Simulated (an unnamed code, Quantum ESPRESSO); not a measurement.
# 1T-GeS2, layer by layer, part 6 of 8

Aim: screening, gap and ionisation potential of 1T-GeS2 against the number of layers.

Quantum ESPRESSO 7.5; plane-wave DFT, RPBE, GBRV ultrasoft pseudopotentials made under PBE; geometry by the unnamed code with PAW datasets.

So far. Step 13 (Electrostatic potential, 2 layers): The slope in the vacuum is 0.100 eV/Å for an applied 0.10 V/Å, as it should be. Step 14 (Band structure, 2 layers: no field): Along this path the valence top lies between Γ and M and the conduction bottom at M.

**16. Geometry from the unnamed code, 3 layers**

Level of this step: plane-wave DFT, PBE-D3(BJ), unnamed-code PAW (unnamed code).

System of this step: 1T-GeS2, 3 layers, AA stacking. The cell holds 9 atoms: 6 S and 3 Ge. Its edges and angles: a = 3.450 Å, b = 3.450 Å, c = 28.967 Å, α = 90.0°, β = 90.0°, γ = 120.0°. It derives from GeS2. Vacuum lies along c.

File input.yaml:

```yaml
crystal:
  lattice:
    - [3.45, 0.0, 0.0]
    - [-1.725, 2.9877876431, 0.0]
    - [0.0, 0.0, 28.966563146]
  atoms:
    - { symbol: S, position: [0.6666666667, 0.3333333333, 0.2934417852] }
    - { symbol: Ge, position: [0.0, 0.0, 0.3243197042] }
    - { symbol: S, position: [0.3333333333, 0.6666666667, 0.3551976232] }
    - { symbol: S, position: [0.6666666667, 0.3333333333, 0.469122081] }
    - { symbol: Ge, position: [0.0, 0.0, 0.5] }
    - { symbol: S, position: [0.3333333333, 0.6666666667, 0.530877919] }
    - { symbol: S, position: [0.6666666667, 0.3333333333, 0.6448023768] }
    - { symbol: Ge, position: [0.0, 0.0, 0.6756802958] }
    - { symbol: S, position: [0.3333333333, 0.6666666667, 0.7065582148] }
kpoints:
  mp_grid: { grid: [12, 12, 1] }
hamiltonian:
  xc: pbe
  dispersion: d3bj
scf:
  occupations: { method: fermi_dirac, width: 0.05 }
  convergence: { dr2_threshold: 1.0e-08 }
efield:
  axis: 3
  dipole_correction: true
  ramp_position: 0.97
  ramp_width: 0.04
relax:
  f_tol: 0.01
  cell: { fix: [c, alpha, beta] }
output:
  write_potential: true
  write_density: true
  volumetric_format: npy
```

Run with:

```
$ dft run input.yaml --threads 4 --pin off --max-ram 8192MiB --backend cpu --events-out ev --progress --plain --runs-dir out
```

Numbers of over 12 decimals in the logs are rounded to 6 here.

What it wrote:

```text
[...]
Crystal: 9 atoms, lattice volume = 298.583 Å³
Basis set: ecut = 420 eV, 5797 PW (Γ), exchange–correlation on 48×48×400 points (8 copies of the dense FFT grid, shifted against one another)
Bands: 48, of which v1, the nominal top of the filled ones, is band 39 counted from 1 (38 counted from 0)
Symmetry: 6 space group operations
k-points: 19 of 144 (time reversal used)
[...]
SCF iter   1: F=—  HF=-18292.014571 eV  |F-HF|=—  |Δ(HF+E_count)|=         —  Δρ=3.64e-3  dr2=3.82e-2  ethr=1.77e-3  p=0.000 e·Å  D=1.93e-4 V/Å  ΔV_dip=-0.01 eV  dr2_dipole=1.81e-7  V_vac-E_F(+/−)=4.91/4.92 eV  ⟨swp⟩=10.4  Hψ=5054  notcnv=0  defer=9
[...]
SCF iter   9: F=-18292.000422 eV  HF=-18292.000422 eV  |F-HF|=9.60e-9  |Δ(HF+E_count)|=   3.98e-9  Δρ=9.61e-7  dr2=9.54e-9  ethr=1.28e-11  p=0.000 e·Å  D=9.77e-6 V/Å  ΔV_dip=-0.00 eV  dr2_dipole=2.52e-9  V_vac-E_F(+/−)=5.00/5.00 eV  ⟨swp⟩=8.0  Hψ=6563  notcnv=0
SCF 1 converged in 9 iterations: F = -18292.000422 eV  dr2 = 9.54e-9
[...]
relax step   1: F+E_penalty+E_count = -18292.00042215 eV  Δ(F+E_penalty+E_count) = +0.000e0 eV  max|allowed force component| = 6.259e0 eV/Å  Δτ_max = 0.0000 Å  P = +21.923 GPa  Ω = 298.583 Å³  fix = [c, alpha, beta]  reactions: c +17.569 GPa  (9 SCF iters, accepted)
Crystal: 9 atoms, lattice volume = 311.396 Å³
Basis set: ecut = 420 eV, 6079 PW (Γ), exchange–correlation on 48×48×400 points (8 copies of the dense FFT grid, shifted against one another)
[...]
SCF iter   9: F=-18298.576954 eV  HF=-18298.576954 eV  |F-HF|=4.26e-9  |Δ(HF+E_count)|=   4.73e-8  Δρ=9.97e-7  dr2=1.88e-9  ethr=1.28e-11  p=0.000 e·Å  D=1.58e-6 V/Å  ΔV_dip=-0.00 eV  dr2_dipole=2.62e-12  V_vac-E_F(+/−)=5.69/5.69 eV  ⟨swp⟩=9.7  Hψ=6407  notcnv=0
SCF 2 converged in 9 iterations: F = -18298.576954 eV  dr2 = 1.88e-9
relax step   2: F+E_penalty+E_count = -18298.57695389 eV  Δ(F+E_penalty+E_count) = -6.577e0 eV  max|allowed force component| = 3.321e0 eV/Å  Δτ_max = 0.1948 Å  P = +7.958 GPa  Ω = 311.396 Å³  energy of the carried Pulay correction = -1.378e-3 eV  fix = [c, alpha, beta]  reactions: c +11.214 GPa  (9 SCF iters, accepted)
Crystal: 9 atoms, lattice volume = 304.763 Å³
Basis set: ecut = 420 eV, 5947 PW (Γ), exchange–correlation on 48×48×400 points (8 copies of the dense FFT grid, shifted against one another)
[...]
SCF iter   9: F=-18301.079611 eV  HF=-18301.079611 eV  |F-HF|=2.59e-9  |Δ(HF+E_count)|=   1.33e-8  Δρ=1.09e-6  dr2=2.67e-9  ethr=1.28e-11  p=0.000 e·Å  D=1.92e-6 V/Å  ΔV_dip=-0.00 eV  dr2_dipole=1.02e-12  V_vac-E_F(+/−)=5.82/5.82 eV  ⟨swp⟩=9.5  Hψ=6314  notcnv=0
SCF 3 converged in 9 iterations: F = -18301.079611 eV  dr2 = 2.67e-9
relax step   3: F+E_penalty+E_count = -18301.07961082 eV  Δ(F+E_penalty+E_count) = -2.503e0 eV  max|allowed force component| = 1.302e0 eV/Å  Δτ_max = 0.1945 Å  P = +2.445 GPa  Ω = 304.763 Å³  energy of the carried Pulay correction = -6.719e-4 eV  fix = [c, alpha, beta]  reactions: c +5.898 GPa  (9 SCF iters, accepted)
[...]
relax step   4: F+E_penalty+E_count = -18301.43332351 eV  Δ(F+E_penalty+E_count) = -3.537e-1 eV  max|allowed force component| = 3.742e-1 eV/Å  Δτ_max = 0.1943 Å  P = +0.711 GPa  Ω = 294.315 Å³  energy of the carried Pulay correction = +4.723e-4 eV  fix = [c, alpha, beta]  reactions: c +1.172 GPa  (10 SCF iters, accepted)
[...]
relax step   5: F+E_penalty+E_count = -18301.55871234 eV  Δ(F+E_penalty+E_count) = -1.254e-1 eV  max|allowed force component| = 1.798e-1 eV/Å  Δτ_max = 0.2000 Å  P = +0.105 GPa  Ω = 295.814 Å³  energy of the carried Pulay correction = +3.057e-4 eV  fix = [c, alpha, beta]  reactions: c +0.737 GPa  (11 SCF iters, accepted)
[...]
relax step   6: F+E_penalty+E_count = -18301.61554320 eV  Δ(F+E_penalty+E_count) = -5.683e-2 eV  max|allowed force component| = 1.121e-1 eV/Å  Δτ_max = 0.1940 Å  P = -0.123 GPa  Ω = 294.624 Å³  energy of the carried Pulay correction = +4.379e-4 eV  fix = [c, alpha, beta]  reactions: c +0.206 GPa  (11 SCF iters, accepted)
[...]
relax step   7: F+E_penalty+E_count = -18301.63401952 eV  Δ(F+E_penalty+E_count) = -1.848e-2 eV  max|allowed force component| = 1.724e-2 eV/Å  Δτ_max = 0.1378 Å  P = +0.082 GPa  Ω = 292.812 Å³  energy of the carried Pulay correction = +6.402e-4 eV  fix = [c, alpha, beta]  reactions: c +0.217 GPa  (11 SCF iters, accepted)
[...]
relax step   8: F+E_penalty+E_count = -18301.63600233 eV  Δ(F+E_penalty+E_count) = -1.983e-3 eV  max|allowed force component| = 5.025e-3 eV/Å  Δτ_max = 0.0482 Å  P = +0.029 GPa  Ω = 292.608 Å³  energy of the carried Pulay correction = +6.631e-4 eV  fix = [c, alpha, beta]  reactions: c +0.079 GPa  (10 SCF iters, accepted)
[...]
relax step   9: F+E_penalty+E_count = -18301.63642056 eV  Δ(F+E_penalty+E_count) = -4.182e-4 eV  max|allowed force component| = 1.297e-3 eV/Å  Δτ_max = 0.0321 Å  P = +0.001 GPa  Ω = 292.479 Å³  energy of the carried Pulay correction = +6.776e-4 eV  fix = [c, alpha, beta]  reactions: c +0.002 GPa  (10 SCF iters, accepted)
[...]
SCF iter   5: F=-18301.635992 eV  HF=-18301.635992 eV  |F-HF|=1.13e-9  |Δ(HF+E_count)|=  9.53e-10  Δρ=2.99e-7  dr2=1.19e-9  ethr=1.28e-11  p=0.000 e·Å  D=1.58e-6 V/Å  ΔV_dip=-0.00 eV  dr2_dipole=2.00e-11  V_vac-E_F(+/−)=6.00/6.00 eV  ⟨swp⟩=8.1  Hψ=5303  notcnv=0
SCF 10 converged in 5 iterations: F = -18301.635992 eV  dr2 = 1.19e-9
relax step  10: F+E_penalty+E_count = -18301.63599190 eV  Δ(F+E_penalty+E_count) = +4.287e-4 eV  max|allowed force component| = 1.319e-3 eV/Å  Δτ_max = 0.0000 Å  P = -0.005 GPa  Ω = 292.479 Å³  fix = [c, alpha, beta]  reactions: c -0.004 GPa  stress off target by 5.15e-3 GPa on what of the cell is left free  SCF on the basis re-selected at this cell (its energy is not comparable with the rows above)  (5 SCF iters)
[...]
SCF converged after 5 iterations
Free energy (F): -18301.635992 eV
[...]
Internal energy: -18301.635871 eV  (E = F + TS)
E sigma→0 (E₀):  -18301.635931 eV
Entropy (-TS):   -0.000121 eV (-0.013 meV/atom)
Fermi energy:    1.835081 eV
Dipole field:    D = -0.000003 V/Å  (p = -0.000005 e·Å, saw-weighted, corrected)
Work function:   Φ+ = 6.0047 eV   Φ− = 6.0046 eV
[...]
--- Forces (eV/Å), atoms counted from 1 ---
  atom   1  S      0.00000000     0.00000000    -0.00010151
  atom   2  Ge    -0.00000000    -0.00000000    -0.00131852
  atom   3  S     -0.00000000    -0.00000000     0.00052718
  atom   4  S      0.00000000     0.00000000     0.00087625
  atom   5  Ge    -0.00000000    -0.00000000    -0.00000781
  atom   6  S     -0.00000000    -0.00000000    -0.00108045
  atom   7  S      0.00000000     0.00000000    -0.00030764
  atom   8  Ge     0.00000000     0.00000000     0.00130791
  atom   9  S     -0.00000000    -0.00000000     0.00010637
  max |Σ_I F_I| component: 1.79e-6 eV/Å
--- Stress (GPa, compression-positive) ---
       -0.005148      -0.000000       0.000000
       -0.000000      -0.005148      -0.000000
        0.000000      -0.000000      -0.004228
  P = ⅓ Tr σ = -0.0048 GPa (-0.048 kbar)
--- Band table (eV; the first three rows and the last of 19) ---
  k-point 0: bands = [... 35 lower, 1.2408, 1.2408, 1.2668, 1.2668, 3.5668, 3.9476, 4.3083, 5.4950, ... 5 higher]
  k-point 1: bands = [... 35 lower, 1.1258, 1.3297, 1.3907, 1.4240, 4.0408, 4.2405, 4.4131, 5.8842, ... 5 higher]
  k-point 2: bands = [... 35 lower, 1.1215, 1.3360, 1.4189, 1.4743, 4.0007, 4.1441, 4.2735, 6.1179, ... 5 higher]
  k-point 18: bands = [... 35 lower, 0.3986, 0.3986, 0.7729, 0.7729, 3.1167, 3.5067, 3.8996, 6.9787, ... 5 higher]
--- Relaxed structure (9 steps of the walk, 9 accepted, 1 SCFs on fresh bases) ---
[...]
cell:  # Å, volume = 292.4785 Å³
    - [3.414548, 0, 0]
    - [-1.707274, 2.957085, 0]
    - [0, 0, 28.966563146]
  atoms:
    - { symbol: S, position: [0.666667, 0.333333, 0.252954] }
    - { symbol: Ge, position: [-2.1544004814094313e-17, 0, 0.301208] }
    - { symbol: S, position: [0.333333, 0.666667, 0.349388] }
    - { symbol: S, position: [0.666667, 0.333333, 0.451842] }
    - { symbol: Ge, position: [0, 0, 0.500007] }
    - { symbol: S, position: [0.333333, 0.666667, 0.548173] }
    - { symbol: S, position: [0.666667, 0.333333, 0.650605] }
    - { symbol: Ge, position: [2.1537438404939868e-17, 0, 0.698785] }
    - { symbol: S, position: [0.333333, 0.666667, 0.747039] }
```

Run time: 61 s. Hardware: 4 threads of Arm Neoverse V2, shared host; peak memory 0.75 GiB; 4 min of CPU time.

The steps of the relaxation:

```
step  energy less that of the first step (eV)  largest force component (eV/Å)  pressure (GPa)  volume (Å³)
   1                                   0.0000                          6.2595           21.92       298.58
   2                                  -6.5765                          3.3208            7.96       311.40
   3                                  -9.0792                          1.3017            2.45       304.76
   4                                  -9.4329                          0.3742            0.71       294.32
   5                                  -9.5583                          0.1798            0.11       295.81
   6                                  -9.6151                          0.1121           -0.12       294.62
   7                                  -9.6336                          0.0172            0.08       292.81
   8                                  -9.6356                          0.0050            0.03       292.61
   9                                  -9.6360                          0.0013            0.00       292.48
 10*                                  -9.6356                          0.0013            0.00       292.48
```

Relaxation steps marked * repeat the geometry before them on a plane-wave basis chosen anew for their cell, so energy and pressure can jump there.

Forces are held to the 6 operations that the run works with; a distortion that breaks them can't arise in this run.

```
cell as run  before  after  change
      a (Å)   3.450  3.415  -1.0 %
      b (Å)   3.450  3.415  -1.0 %
```

The atoms that moved most (Å, along periodic axes as changes of fractional coordinates times the final cell, across vacuum about the mean position):

```
atom     dx     dy      dz  length
  S1  0.000  0.000  -1.173   1.173
  S9  0.000  0.000   1.173   1.173
 Ge2  0.000  0.000  -0.669   0.669
 Ge8  0.000  0.000   0.669   0.669
  S6  0.000  0.000   0.501   0.501
  S4  0.000  0.000  -0.501   0.501
  S3  0.000  0.000  -0.168   0.168
  S7  0.000  0.000   0.168   0.168
```

The relaxed structure:

```cif
data_structure
_symmetry_space_group_name_H-M 'P 1'
_symmetry_Int_Tables_number 1
_cell_length_a 3.4145
_cell_length_b 3.4145
_cell_length_c 28.9666
_cell_angle_alpha 90.000
_cell_angle_beta 90.000
_cell_angle_gamma 120.000
_cell_volume 292.48
loop_
_atom_site_label
_atom_site_type_symbol
_atom_site_fract_x
_atom_site_fract_y
_atom_site_fract_z
_atom_site_occupancy
S1 S 0.66667 0.33333 0.25295 1
Ge2 Ge 0.00000 0.00000 0.30121 1
S3 S 0.33333 0.66667 0.34939 1
S4 S 0.66667 0.33333 0.45184 1
Ge5 Ge 0.00000 0.00000 0.50001 1
S6 S 0.33333 0.66667 0.54817 1
S7 S 0.66667 0.33333 0.65061 1
Ge8 Ge 0.00000 0.00000 0.69879 1
S9 S 0.33333 0.66667 0.74704 1
```

This step gave:

```
free energy                                                      : -18301.6360 eV
energy at zero smearing                                          : -18301.6359 eV
Fermi energy                                                     : 1.835 eV
gap by band count                                                : 0.6731 eV
dipole along the normal                                          : -5.49e-6 e·Å
vacuum level at the upper face over a Fermi level inside the gap : 6.005 eV
vacuum level at the lower face over a Fermi level inside the gap : 6.005 eV
```

**17. Self-consistent run, 3 layers: no field**

Level of this step: plane-wave DFT, RPBE, GBRV ultrasoft pseudopotentials made under PBE (Quantum ESPRESSO 7.5). input_dft overrides the functional of the files.

File n3.f0.in:

```
&control
  prefix = 'n3.f0'
  outdir = './out'
  pseudo_dir = './pseudo'
  calculation = 'scf'
  tprnfor = .true.
  tefield = .true.
  dipfield = .true.
/
&system
  ibrav = 0
  nat = 9
  ntyp = 2
  ecutwfc = 40
  ecutrho = 200
  input_dft = 'rpbe'
  occupations = 'smearing'
  smearing = 'fd'
  degauss = 0.004
  edir = 3
  emaxpos = 0.97
  eopreg = 0.04
  eamp = 0.0
  nbnd = 43
/
&electrons
  conv_thr = 1e-09
  mixing_beta = 0.4
  electron_maxstep = 120
  mixing_mode = 'plain'
/
ATOMIC_SPECIES
  S   32.0600  s_pbe_v1.4.uspp.F.UPF
  Ge  72.6300  ge_pbe_v1.4.uspp.F.UPF
CELL_PARAMETERS angstrom
  3.41454776072662 -0.00000000000000 -0.00000000000000
  -1.70727388036331 2.95708510322452 0.00000000000000
  -0.00000000000000 0.00000000000000 28.96656314600000
ATOMIC_POSITIONS crystal
  S   0.666666666667 0.333333333333 0.252953505641
  Ge  -0.000000000000 -0.000000000000 0.301207661401
  S   0.333333333333 0.666666666667 0.349387685393
  S   0.666666666667 0.333333333333 0.451841645402
  Ge  0.000000000000 0.000000000000 0.500007050108
  S   0.333333333333 0.666666666667 0.548172511586
  S   0.666666666667 0.333333333333 0.650605194561
  Ge  0.000000000000 0.000000000000 0.698785294267
  S   0.333333333333 0.666666666667 0.747039451641
K_POINTS automatic
  12 12 1 0 0 0
```

Run with:

```
$ OMP_NUM_THREADS=1 mpirun -n 4 pw.x -nk 4 -in n3.f0.in > n3.f0.out
```

What it wrote:

```text
[banner, memory and clock lines left out]
Program PWSCF v.7.5 starts
[...]
number of electrons       =        78.00
     number of Kohn-Sham states=           43
     kinetic-energy cutoff     =      40.0000  Ry
     charge density cutoff     =     200.0000  Ry
[...]
number of k points=    74  Fermi-Dirac smearing, width (Ry)=  0.0040
[...]
Dense  grid:    94489 G-vectors     FFT dimensions: (  30,  30, 250)
[...]
negative rho (up, down):  1.928E-04 0.000E+00
[...]
Starting wfcs are   51 randomized atomic wfcs
[...]
negative rho (up, down):  8.117E-05 0.000E+00
[...]
estimated scf accuracy    <       0.29932181 Ry
[...]
negative rho (up, down):  2.861E-05 0.000E+00
[...]
estimated scf accuracy    <       0.05029802 Ry
[...]
negative rho (up, down):  2.427E-05 0.000E+00
[...]
estimated scf accuracy    <       0.00974649 Ry
[...]
negative rho (up, down):  2.071E-05 0.000E+00
[...]
estimated scf accuracy    <       0.00604570 Ry
[...]
negative rho (up, down):  3.961E-05 0.000E+00
[...]
estimated scf accuracy    <       0.00257322 Ry
[...]
negative rho (up, down):  3.973E-05 0.000E+00
[...]
estimated scf accuracy    <       0.00068232 Ry
[...]
negative rho (up, down):  4.156E-05 0.000E+00
[...]
estimated scf accuracy    <       0.00003885 Ry
[...]
negative rho (up, down):  4.343E-05 0.000E+00
[...]
estimated scf accuracy    <       0.00001731 Ry
[...]
negative rho (up, down):  4.470E-05 0.000E+00
[...]
estimated scf accuracy    <       0.00000864 Ry
[...]
negative rho (up, down):  4.555E-05 0.000E+00
[...]
estimated scf accuracy    <       0.00000252 Ry
[...]
negative rho (up, down):  4.609E-05 0.000E+00
[...]
estimated scf accuracy    <       0.00000016 Ry
[...]
negative rho (up, down):  4.642E-05 0.000E+00
[...]
estimated scf accuracy    <       0.00000010 Ry
[...]
negative rho (up, down):  4.662E-05 0.000E+00
[...]
estimated scf accuracy    <       0.00000001 Ry
[...]
negative rho (up, down):  4.675E-05 0.000E+00
[...]
estimated scf accuracy    <          3.9E-09 Ry
[...]
negative rho (up, down):  4.682E-05 0.000E+00
[...]
Total length         52.5493 bohr
[...]
estimated scf accuracy    <          1.7E-09 Ry
[...]
negative rho (up, down):  4.694E-05 0.000E+00
[...]
Computed dipole along edir(3) :
        Dipole               -0.0000 Ry au,         -0.0000 Debye
        Dipole field         -0.0000 Ry au,
        Potential amp.        0.0000 Ry
        Total length         52.5493 bohr
[...]
the Fermi energy is     1.9197 ev
!    total energy              =    -786.17157769 Ry
     estimated scf accuracy    <          5.0E-11 Ry
     smearing contrib. (-TS)   =      -0.00000764 Ry
     internal energy E=F+TS    =    -786.17157005 Ry
[...]
one-electron contribution =   -3984.10391480 Ry
     hartree contribution      =    2034.01821999 Ry
     xc contribution           =    -226.42119366 Ry
     ewald contribution        =    1390.33531842 Ry
     electric field correction =       0.00000000 Ry
     convergence has been achieved in  16 iterations
     negative rho (up, down):  4.694E-05 0.000E+00
[...]
Total force =     0.011431     Total SCF correction =     0.000029
[...]
```

Read from the output:

* free energy: -10696.4092 eV
* energy at zero smearing: -10696.4092 eV
* Fermi energy: 1.920 eV
* dipole along the normal: 0 e·Å
* valence top, on the run's zero: 1.506 eV
* conduction bottom, on the run's zero: 2.278 eV
* gap by band count: 0.7726 eV

**18. Potential by pp.x, 3 layers**

File n3.f0.pot.in:

```
&inputpp
  prefix = 'n3.f0'
  outdir = './out'
  filplot = 'n3.f0.pot.dat'
  plot_num = 11
/
```

Run with:

```
$ OMP_NUM_THREADS=1 mpirun -n 4 pp.x -in n3.f0.pot.in > n3.f0.pot.out
```

Numbers from this step:

| Item | Value |
| --- | --- |
| slope of the potential above | 8.64e-5 eV/Å |
| upper vacuum line continued to the top atoms, over the valence top | 6.314 eV |
| slope of the potential below | -3.41e-5 eV/Å |
| lower vacuum line continued to the bottom atoms, over the valence top | 6.314 eV |
| vacuum level at the upper face over the valence top of the mesh | 6.314 eV |
| vacuum level at the lower face over the valence top of the mesh | 6.314 eV |

(Part 6 of 8 ends here.)

[Logs are printed without paths, hosts, clocks, repeated set-up lines and the standing remarks that a program may print on its own settings, such as how far it seeks lower states.]

[Hosts, paths, dates, database ids (printed as entryN), source tags and the programs' standing remarks are cut or masked in the printed files.]

[Maps of the electrostatic potential energy from the unnamed code leave out the sawtooth potential of an applied field or a dipole correction, so their vacuum need not be flat; planar profiles and work functions include it.]
